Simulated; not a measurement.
# H-type WSSe bilayer (3R stacking) in a perpendicular field, part 2 of 4

Wanted: the out-of-plane response of the H-type WSSe bilayer (3R stacking). A positive field points along +c.

Plane-wave DFT, PBE-D4, built-in PAW (set soft_1); PAW set soft_1 (the session's first sound run).

So far. Step 2 (Relaxation): The lattice constant a goes from 3.250 to 3.219 Å.

## (3) Atoms held, field 0

A sawtooth potential applies the field, turning back in the middle of the vacuum. With the dipole correction the typed value is the field outside the slab. The induced dipole is small, so the SCF threshold is tight.

The cell differs from the one that the last finished run ended in (c 51.560 → 27.479 Å).

File input.yaml:

```yaml
crystal:
  lattice:
    - [3.2186729926, 0.0, 0.0]
    - [-1.6093364963, 2.787452578, 0.0]
    - [0.0, 0.0, 27.4790634181]
  atoms:
    - { symbol: Se, position: [0.3333333333, 0.6666666667, 0.3275220797] }
    - { symbol: W, position: [0.0, 0.0, 0.3900730178] }
    - { symbol: S, position: [0.3333333333, 0.6666666667, 0.4460990153] }
    - { symbol: Se, position: [0.6666666667, 0.3333333333, 0.553855162] }
    - { symbol: W, position: [0.3333333333, 0.6666666667, 0.6163449316] }
    - { symbol: S, position: [0.6666666667, 0.3333333333, 0.6724779203] }
kpoints:
  mp_grid: { grid: [18, 18, 1] }
  band_path:
    path: [[0, 0, 0], [0.5, 0, 0], [0.33333333, 0.33333333, 0], [0, 0, 0]]
    npoints: 16
hamiltonian:
  xc: pbe
  dispersion: d4
  pseudopotentials: { kind: paw, paw: { folder: soft_1 } }
scf:
  occupations: { method: fermi_dirac, width: 0.02585 }
  convergence: { dr2_threshold: 1.0e-10 }
efield:
  axis: 3
  dipole_correction: true
  ramp_position: 0.97
  ramp_width: 0.06
  amplitude: 0
output:
  dos: { projected: true, e_range: [-6, 5] }
  bader: true
  write_potential: true
  write_density: true
  volumetric_format: npy
  elf: true
```

The run is started by

```sh
$ dft run input.yaml --threads 4 --pin off --max-ram 6144MiB --backend cpu --events-out ev --progress --plain --runs-dir out
```

Numbers of over 12 decimals in the logs are rounded to 6 here.

The log of the run:

```text
[...]
Crystal: 6 atoms, lattice volume = 246.539 Å³
Basis set: ecut = 420 eV, 4915 PW (Γ)
Bands: 44, of which v1, the nominal top of the filled ones, is band 36 counted from 1 (35 counted from 0)
Symmetry: 6 space group operations
[...]
k-points: 37 of 324 (time reversal used)
[...]
SCF iter   1: F=—  HF=-33521.407526 eV  |F-HF|=—  |Δ(HF+E_count)|=         —  Δρ=2.77e-2  dr2=2.79e0  ethr=3.10e-3  p=0.000 e·Å  D=1.99e-6 V/Å  ΔV_dip=-0.00 eV  dr2_dipole=2.68e-1  V_vac-E_F(+/−)=5.56/5.56 eV  ⟨swp⟩=11.9  Hψ=8401  notcnv=0
efield: sawtooth ramp at fractional position 0.9700 (set: `efield.ramp_position`, or a place that a band, a saddle search or an elastic batch's reference lends), width 0.0600; the density the first Hamiltonian is built on has a dipole p = 0.000 e·Å; the dipole correction subtracts the counter field D = 1.99e-6 V/Å, which shifts the + side's vacuum level by -0.00 eV against the − side's; the planar-averaged density in the ramp window peaks in size at 9.5e-6 e/Å³
[...]
SCF iter   2: F=—  HF=-33520.835708 eV  |F-HF|=—  |Δ(HF+E_count)|=   5.72e-1  Δρ=1.35e-2  dr2=8.94e-1  ethr=3.10e-3  p=-0.121 e·Å  D=-8.89e-2 V/Å  ΔV_dip=2.44 eV  dr2_dipole=1.97e-1  V_vac-E_F(+/−)=6.47/4.02 eV  ⟨swp⟩=3.0  Hψ=2836  notcnv=0  defer=57
[...]
SCF iter  16: F=-33520.669960 eV  HF=-33520.669960 eV  |F-HF|=5.82e-11  |Δ(HF+E_count)|=  5.09e-11  Δρ=5.46e-8  dr2=1.36e-11  ethr=1.00e-12  p=-0.065 e·Å  D=-4.76e-2 V/Å  ΔV_dip=1.31 eV  dr2_dipole=3.43e-15  V_vac-E_F(+/−)=5.12/3.81 eV  ⟨swp⟩=2.0  Hψ=4134  notcnv=0
SCF 1 converged in 16 iterations: F = -33520.669960 eV  dr2 = 1.36e-11
[...]
NSCF: frozen V_eff on 49 k-points
efield: sawtooth ramp at fractional position 0.9700 (kept from the solve that this one continues, or follows in the run), width 0.0600; the density the first Hamiltonian is built on has a dipole p = -0.065 e·Å; the dipole correction subtracts the counter field D = -4.76e-2 V/Å, which shifts the + side's vacuum level by +1.31 eV against the − side's; the planar-averaged density in the ramp window peaks in size at 9.5e-6 e/Å³
WARN: The output density's exchange-correlation potential varies sharply where the density is thin. Do not read a vacuum level from v_tot or v_xc, or from such a field of the output density. On a cell that repeats whose density bears no net charge and no dipole along the vacuum's axis use v_es (v_loc + v_h of the components); under efield.dipole_correction with no amplitude use v_es + v_field, which holds any externa [...]
SCF converged after 16 iterations
Free energy (F): -33520.669960 eV
[...]
Internal energy: -33520.669960 eV  (E = F + TS)
E sigma→0 (E₀):  -33520.669960 eV
Fermi energy:    3.427694 eV
Dipole field:    D = -0.047596 V/Å  (p = -0.064848 e·Å, saw-weighted, corrected)
Work function:   Φ+ = 5.1183 eV   Φ− = 3.8104 eV
Levels:          The Fermi level and band energies are counted from a zero that moves with the ramp; work functions are not
[...]
--- Band table (eV; the first three rows and the last of 37) ---
  k-point 0: bands = [... 32 lower, 1.5624, 1.5624, 2.2361, 2.9138, 5.1556, 5.1556, 5.4284, 5.4284, ... 4 higher]
  k-point 1: bands = [... 32 lower, 1.4891, 1.5237, 2.2476, 2.8538, 5.1113, 5.2050, 5.2270, 5.4093, ... 4 higher]
  k-point 2: bands = [... 32 lower, 1.3091, 1.4402, 2.2029, 2.6742, 4.7881, 5.0627, 5.1420, 5.4726, ... 4 higher]
  k-point 36: bands = [... 32 lower, -0.0593, 0.3597, 2.2135, 2.7738, 4.0250, 4.6042, 5.2187, 5.7707, ... 4 higher]
--- Bader charges: 6 sites ---
  site symbol  charge [e]  shift [e]
     0     Se     -0.5286     0.0055
     1      W      1.2258     0.0119
     2      S     -0.7093     0.0064
     3     Se     -0.5145     0.0055
     4      W      1.2254     0.0119
     5      S     -0.6988     0.0064
  estimated error of the sums over rays = 4.5e-4 e
```

Elapsed: 29 s, on 4 threads of Arm Neoverse V2, shared host; peak memory 0.82 GiB; 1.9 min of CPU time.

Numbers from this step:

* gap on the k-mesh: 1.072 eV
* dipole along the normal: -0.06485 e·Å
* gap along the path: 1.072 eV
* smallest direct gap along the path: 1.251 eV
* step between the vacuum levels: 1.308 eV
* ionisation energy, upper face: 5.632 eV
* electron affinity, upper face: 4.560 eV
* ionisation energy, lower face: 4.324 eV
* gap, the smaller of path and mesh: 1.072 eV

Running mean over a fixed 2.7 Å (it still follows the layers) of the planar mean; the ramp of the sawtooth is left out. Table of electron's electrostatic potential energy less the Fermi level by z:

| z (Å) | electron's electrostatic potential energy less the Fermi level (eV) |
| --- | --- |
| 3.5 | 3.81 |
| 4.0 | 3.81 |
| 4.5 | 3.81 |
| 5.0 | 3.81 |
| 5.5 | 3.80 |
| 6.0 | 3.76 |
| 6.5 | 3.58 |
| 7.0 | 2.80 |
| 7.5 | 1.26 |
| 8.0 | -0.358 |
| 8.5 | -2.24 |
| 9.0 | -4.72 |
| 9.5 | -7.75 |
| 10.0 | -9.52 |
| 10.5 | -10.2 |
| 11.0 | -10.9 |
| 11.5 | -10.7 |
| 12.0 | -8.13 |
| 12.5 | -4.84 |
| 13.0 | -2.64 |
| 13.5 | -1.49 |
| 14.0 | -0.647 |
| 14.5 | -1.17 |
| 15.0 | -3.00 |
| 15.5 | -5.93 |
| 16.0 | -8.41 |
| 16.5 | -9.37 |
| 17.0 | -10.1 |
| 17.5 | -10.4 |
| 18.0 | -8.87 |
| 18.5 | -5.56 |
| 19.0 | -2.52 |
| 19.5 | -0.119 |
| 20.0 | 2.45 |
| 20.5 | 4.38 |
| 21.0 | 4.97 |
| 21.5 | 5.09 |
| 22.0 | 5.11 |
| 22.5 | 5.12 |
| 23.0 | 5.12 |
| 23.5 | 5.12 |
| 24.0 | 5.12 |

The density of states has structure finer than the step of the table below, so its rows give means over 0.2 eV, whole bins alone (the curve runs from -6 to 2.24 eV). Peaks (eV: height): -5.42: 14.7, -4.95: 13.0, -4.59: 8.90, -4.07: 9.69, 1.44: 9.97, 1.88: 10.2, 2.05: 10.2.

Density of states against energy, zero at the Fermi level of the run, which the smearing sets inside the gap; means over each step:

| energy (eV) | density of states (states/eV a cell) |
| --- | --- |
| -5.8 | 4.26 |
| -5.6 | 2.53 |
| -5.4 | 5.53 |
| -5.2 | 2.48 |
| -5.0 | 6.75 |
| -4.8 | 4.25 |
| -4.6 | 5.39 |
| -4.4 | 4.27 |
| -4.2 | 3.76 |
| -4.0 | 6.33 |
| -3.8 | 4.94 |
| -3.6 | 2.74 |
| -3.4 | 5.55 |
| -3.2 | 5.37 |
| -3.0 | 4.99 |
| -2.8 | 5.92 |
| -2.6 | 5.04 |
| -2.4 | 4.46 |
| -2.2 | 4.08 |
| -2.0 | 4.78 |
| -1.8 | 3.61 |
| -1.6 | 3.15 |
| -1.4 | 4.28 |
| -1.2 | 3.30 |
| -1.0 | 1.56 |
| -0.8 | 0.964 |
| -0.6 | 0.370 |
| -0.4 | 1.6e-5 |
| -0.2 | 0 |
| 0.0 | 0 |
| 0.2 | 0 |
| 0.4 | 0 |
| 0.6 | 1.17 |
| 0.8 | 2.97 |
| 1.0 | 2.55 |
| 1.2 | 3.81 |
| 1.4 | 6.70 |
| 1.6 | 5.69 |
| 1.8 | 6.39 |
| 2.0 | 7.60 |

Projected DOS per atom over height of the atomic layer and energy from the Fermi level. Layers: Se W S Se W S from below.

Ten even steps from '_' (0.00 states/eV) to '@' (2.81 states/eV), each cell a mean:
```
..++..::@@::
..%%::..++..
::%%....--__
..++________
__::________
____________
____________
____________
________--__
__..__..**::
..==....::..
..==..--::..
::::..==::--
==--::==::--
==::--..--::
::..::..::::
::::::--====
::----....::
----==::::::
......----==
------......
::::--::::::
```
Columns: height of the atomic layer (Å) from 9 to 18.5 (not evenly spaced); rows upwards: energy from the Fermi level (eV) from -5.96 to 2.23.

The electronic bands at the labelled points (eV, zero at the Fermi level of the run, which the smearing sets inside the gap):

| point | band 33 | band 34 | band 35 | band 36 | band 37 | band 38 | band 39 | band 40 |
| --- | --- | --- | --- | --- | --- | --- | --- | --- |
| Γ | -1.87 | -1.87 | -1.19 | -0.51 | 1.73 | 1.73 | 2.00 | 2.00 |
| halfway | -2.42 | -2.20 | -1.97 | -1.49 | 0.81 | 1.31 | 1.46 | 1.90 |
| M | -2.19 | -2.15 | -1.61 | -1.58 | 1.53 | 1.82 | 2.11 | 2.30 |
| halfway | -3.32 | -2.86 | -1.57 | -1.01 | 1.20 | 1.77 | 2.10 | 2.37 |
| K | -3.49 | -3.07 | -1.21 | -0.65 | 0.60 | 1.18 | 1.79 | 2.34 |
| halfway | -2.61 | -2.09 | -1.93 | -1.36 | 0.56 | 1.14 | 1.43 | 1.81 |
| Γ | -1.87 | -1.87 | -1.19 | -0.51 | 1.73 | 1.73 | 2.00 | 2.00 |

ELF in the ca plane at fractional y = 0.667, with atoms of Se and S and W within 0.2 Å of it. It is the smooth field of the valence electrons, not physical close to the nuclei.

Ten even steps from '0' (0.00) to '9' (0.92), each cell a mean:
```
00000000000012234312321333100267777533357888
00000000000001233212321222100367777533357788
00000000001356777632224677630146676323235776
00000000014789877763237878983013453356633443
00000000136899733663247514995001222564563221
00000000136899622663247403996000122563563210
00000000024799866763237867983012343367642332
00000000001467777742224788741136665323325665
```
Columns run along c (16.0 Å, from fractional 0.13 to 0.71 of the cell), rows up along a (3.2 Å). Atoms in or near the plane, at fractional coordinates: Se at (0.33, 0.33), S at (0.45, 0.33), W at (0.62, 0.33).

Valence density in the ca plane at fractional y = 0.667, with atoms of Se and S and W within 0.2 Å of it. It is the smooth field of the valence electrons, not physical close to the nuclei.

Values in e/Å³, 5 rows by 16 columns, each cell a mean:
```
 0  0  0  0  0  0  0  0  0  1  0  0  0  1  0  0
 0  0  0  0  0  0  0  0  0  0  0  0  0  0  0  1
 0  0  0  0  0  0  1  8  0  0  1  1  0  0  1  4
 0  0  0  0  0  0  2 18  0  1  1  1  0  0  2  5
 0  0  0  0  0  0  0  1  0  0  1  0  0  0  1  1
```
Columns run along c (16.0 Å, from fractional 0.07 to 0.65 of the cell), rows up along a (3.2 Å). Atoms in or near the plane, at fractional coordinates: Se at (0.33, 0.33), S at (0.45, 0.33), W at (0.62, 0.33).

Electrostatic potential energy in the ca plane at fractional y = 0.667, with atoms of Se and S and W within 0.2 Å of it. With pseudopotentials it is smooth inside the atoms' cores, unlike the true potential.

Ten even steps from '0' (-41 eV) to '9' (8 eV), each cell a mean:
```
99999999999999999999988655789999999876788888
99999999999999999999988655689999999876788888
99999999999999999987778777788889999987887667
99999999999999999865557888862258999999873112
99999999999999999758965888720116999999850000
99999999999999999769965888710106999999850000
99999999999999999855656888851147999999862001
99999999999999999987678777787789999988887556
```
Columns run along c (16.0 Å, from fractional 0.07 to 0.65 of the cell; values clipped at the 3rd and 97th percentile), rows up along a (3.2 Å). Atoms in or near the plane, at fractional coordinates: Se at (0.33, 0.33), S at (0.45, 0.33), W at (0.62, 0.33).

The gap is 1.07 eV, with the valence edge 5.63 eV and the conduction edge 4.56 eV under the upper vacuum level. Spin-orbit coupling, left out in this run, matters for the bands of elements this heavy.

## (4) Atoms held, field 0.05 V/Å

input.yaml, as its differences from that of step 3:

```diff
@@ -29,6 +29,4 @@
   ramp_width: 0.06
-  amplitude: 0
+  amplitude: 0.05
 output:
-  dos: { projected: true, e_range: [-6, 5] }
-  bader: true
   write_potential: true
@@ -36,2 +34 @@
   volumetric_format: npy
-  elf: true
```

The log of the run:

```text
[...]
Crystal: 6 atoms, lattice volume = 246.539 Å³
Basis set: ecut = 420 eV, 4915 PW (Γ)
Bands: 44, of which v1, the nominal top of the filled ones, is band 36 counted from 1 (35 counted from 0)
Symmetry: 6 space group operations
[...]
k-points: 37 of 324 (time reversal used)
[...]
k-point 0: bands = [... 32 lower, 1.5804, 1.5804, 2.2350, 2.9226, 5.1348, 5.1348, 5.4030, 5.4030, ... 4 higher]
  k-point 1: bands = [... 32 lower, 1.5069, 1.5379, 2.2472, 2.8635, 5.0895, 5.1847, 5.2014, 5.3836, ... 4 higher]
  k-point 2: bands = [... 32 lower, 1.3267, 1.4482, 2.1999, 2.6876, 4.7611, 5.0442, 5.1202, 5.4881, ... 4 higher]
  k-point 36: bands = [... 32 lower, -0.0705, 0.3790, 2.1901, 2.7918, 4.0020, 4.6226, 5.1976, 5.7885, ... 4 higher]
[key lines of the parts left out:]
SCF converged after 16 iterations
Free energy (F): -33520.667385 eV
Fermi energy:    3.421518 eV
Dipole field:    D = -0.028023 V/Å  (p = -0.038181 e·Å, saw-weighted, corrected)
```

It took 18 s on 4 threads; peak memory 0.78 GiB.

The dipole is -0.0382 e·Å, 0.0267 e·Å from its value without field, and the gap 1.042 eV.

## (5) Single point, field -0.05 V/Å

input.yaml, as its differences from that of step 4:

```diff
@@ -29,3 +29,3 @@
   ramp_width: 0.06
-  amplitude: 0.05
+  amplitude: -0.05
 output:
```

The log of the run:

```text
[...]
Crystal: 6 atoms, lattice volume = 246.539 Å³
Basis set: ecut = 420 eV, 4915 PW (Γ)
Bands: 44, of which v1, the nominal top of the filled ones, is band 36 counted from 1 (35 counted from 0)
Symmetry: 6 space group operations
[...]
k-points: 37 of 324 (time reversal used)
[...]
k-point 0: bands = [... 32 lower, 1.5442, 1.5442, 2.2364, 2.9058, 5.1761, 5.1761, 5.4537, 5.4537, ... 4 higher]
  k-point 1: bands = [... 32 lower, 1.4710, 1.5092, 2.2473, 2.8450, 5.1328, 5.2250, 5.2524, 5.4349, ... 4 higher]
  k-point 2: bands = [... 32 lower, 1.2914, 1.4319, 2.2051, 2.6615, 4.8147, 5.0806, 5.1636, 5.4570, ... 4 higher]
  k-point 36: bands = [... 32 lower, -0.0471, 0.3402, 2.2367, 2.7555, 4.0480, 4.5856, 5.2394, 5.7526, ... 4 higher]
[key lines of the parts left out:]
SCF converged after 16 iterations
Free energy (F): -33520.673869 eV
Fermi energy:    3.433939 eV
Dipole field:    D = -0.067161 V/Å  (p = -0.091505 e·Å, saw-weighted, corrected)
```

The job ended after 18 s (4 threads; peak memory 0.78 GiB).

The dipole is -0.0915 e·Å, -0.0267 e·Å from its value without field, and the gap 1.101 eV.

## (6) Single point, field 0.1 V/Å

input.yaml, as its differences from that of step 5:

```diff
@@ -27,5 +27,5 @@
   dipole_correction: true
-  ramp_position: 0.97
-  ramp_width: 0.06
-  amplitude: -0.05
+  ramp_position: 0.9545
+  ramp_width: 0.0855
+  amplitude: 0.1
 output:
```

The log of the run:

```text
[...]
Crystal: 6 atoms, lattice volume = 246.539 Å³
Basis set: ecut = 420 eV, 4915 PW (Γ)
Bands: 44, of which v1, the nominal top of the filled ones, is band 36 counted from 1 (35 counted from 0)
Symmetry: 6 space group operations
[...]
k-points: 37 of 324 (time reversal used)
[...]
k-point 0: bands = [... 32 lower, 1.6063, 1.6063, 2.2414, 2.9403, 5.1221, 5.1221, 5.3857, 5.3857, ... 4 higher]
  k-point 1: bands = [... 32 lower, 1.5328, 1.5600, 2.2543, 2.8821, 5.0756, 5.1725, 5.1839, 5.3660, ... 4 higher]
  k-point 2: bands = [... 32 lower, 1.3521, 1.4640, 2.2047, 2.7099, 4.7420, 5.0336, 5.1063, 5.5078, ... 4 higher]
  k-point 36: bands = [... 32 lower, -0.0724, 0.4063, 2.1748, 2.8178, 3.9870, 4.6490, 5.1845, 5.8142, ... 4 higher]
[key lines of the parts left out:]
SCF converged after 16 iterations
Free energy (F): -33520.666142 eV
Fermi energy:    3.423612 eV
Dipole field:    D = -0.008446 V/Å  (p = -0.011508 e·Å, saw-weighted, corrected)
```

Run time: 18 s. Hardware: 4 threads; peak memory 0.78 GiB.

The dipole is -0.0115 e·Å, 0.0533 e·Å from its value without field, and the gap 1.010 eV.

## (7) Single point, field 0.2 V/Å

input.yaml, as its differences from that of step 6:

```diff
@@ -29,3 +29,3 @@
   ramp_width: 0.0855
-  amplitude: 0.1
+  amplitude: 0.2
 output:
```

The log of the run:

```text
[...]
Crystal: 6 atoms, lattice volume = 246.539 Å³
Basis set: ecut = 420 eV, 4915 PW (Γ)
Bands: 44, of which v1, the nominal top of the filled ones, is band 36 counted from 1 (35 counted from 0)
Symmetry: 6 space group operations
[...]
k-points: 37 of 324 (time reversal used)
[...]
k-point 0: bands = [... 32 lower, 1.6456, 1.6456, 2.2401, 2.9657, 5.0843, 5.0843, 5.3392, 5.3392, ... 4 higher]
  k-point 1: bands = [... 32 lower, 1.5718, 1.5913, 2.2548, 2.9094, 5.0352, 5.1359, 5.1366, 5.3187, ... 4 higher]
  k-point 2: bands = [... 32 lower, 1.3905, 1.4825, 2.2013, 2.7444, 4.6908, 4.9998, 5.0662, 5.4664, ... 4 higher]
  k-point 36: bands = [... 32 lower, -0.0841, 0.4485, 2.1322, 2.8571, 3.9450, 4.6891, 5.1458, 5.8529, ... 4 higher]
[key lines of the parts left out:]
SCF converged after 16 iterations
Free energy (F): -33520.667660 eV
Fermi energy:    3.416221 eV
Dipole field:    D = 0.030740 V/Å  (p = 0.041882 e·Å, saw-weighted, corrected)
```

It took 18 s on 4 threads; peak memory 0.78 GiB.

The dipole is 0.0419 e·Å, 0.107 e·Å from its value without field, and the gap 0.943 eV.

## (8) Single point, field 0.3 V/Å

input.yaml, as its differences from that of step 7:

```diff
@@ -27,6 +27,8 @@
   dipole_correction: true
-  ramp_position: 0.9545
-  ramp_width: 0.0855
-  amplitude: 0.2
+  ramp_position: 0.9519
+  ramp_width: 0.0907
+  amplitude: 0.3
 output:
+  dos: { projected: true, e_range: [-6, 5] }
+  bader: true
   write_potential: true
@@ -34 +36,2 @@
   volumetric_format: npy
+  elf: true
```

The log of the run:

```text
[...]
Crystal: 6 atoms, lattice volume = 246.539 Å³
Basis set: ecut = 420 eV, 4915 PW (Γ)
Bands: 44, of which v1, the nominal top of the filled ones, is band 36 counted from 1 (35 counted from 0)
Symmetry: 6 space group operations
[...]
k-points: 37 of 324 (time reversal used)
[...]
k-point 36: bands = [... 32 lower, -0.0903, 0.4898, 2.0892, 2.8954, 3.9026, 4.7281, 5.1062, 5.8626, ... 4 higher]
--- Bader charges: 6 sites ---
  site symbol  charge [e]  shift [e]
     0     Se     -0.5431     0.0055
     1      W      1.2262     0.0119
     2      S     -0.7020     0.0064
     3     Se     -0.5224     0.0055
     4      W      1.2264     0.0119
     5      S     -0.6851     0.0064
  estimated error of the sums over rays = 4.6e-4 e
[key lines of the parts left out:]
SCF converged after 15 iterations
Free energy (F): -33520.674520 eV
Fermi energy:    3.409027 eV
Dipole field:    D = 0.069973 V/Å  (p = 0.095335 e·Å, saw-weighted, corrected)
```

Run time: 28 s. Hardware: 4 threads; peak memory 0.8 GiB; 1.8 min of CPU time.

The dipole is 0.0953 e·Å, 0.160 e·Å from its value without field, and the gap 0.873 eV.

(Part 2 of 4 ends here.)

[Logs are printed without paths, hosts, clocks, repeated set-up lines and the standing remarks that a program may print on its own settings, such as how far it seeks lower states.]

[Hosts, paths, dates, database ids (printed as entryN), source tags and the programs' standing remarks are cut or masked in the printed files.]

[Maps of the electrostatic potential energy from the program leave out the sawtooth potential of an applied field or a dipole correction, so their vacuum need not be flat; planar profiles and work functions include it.]
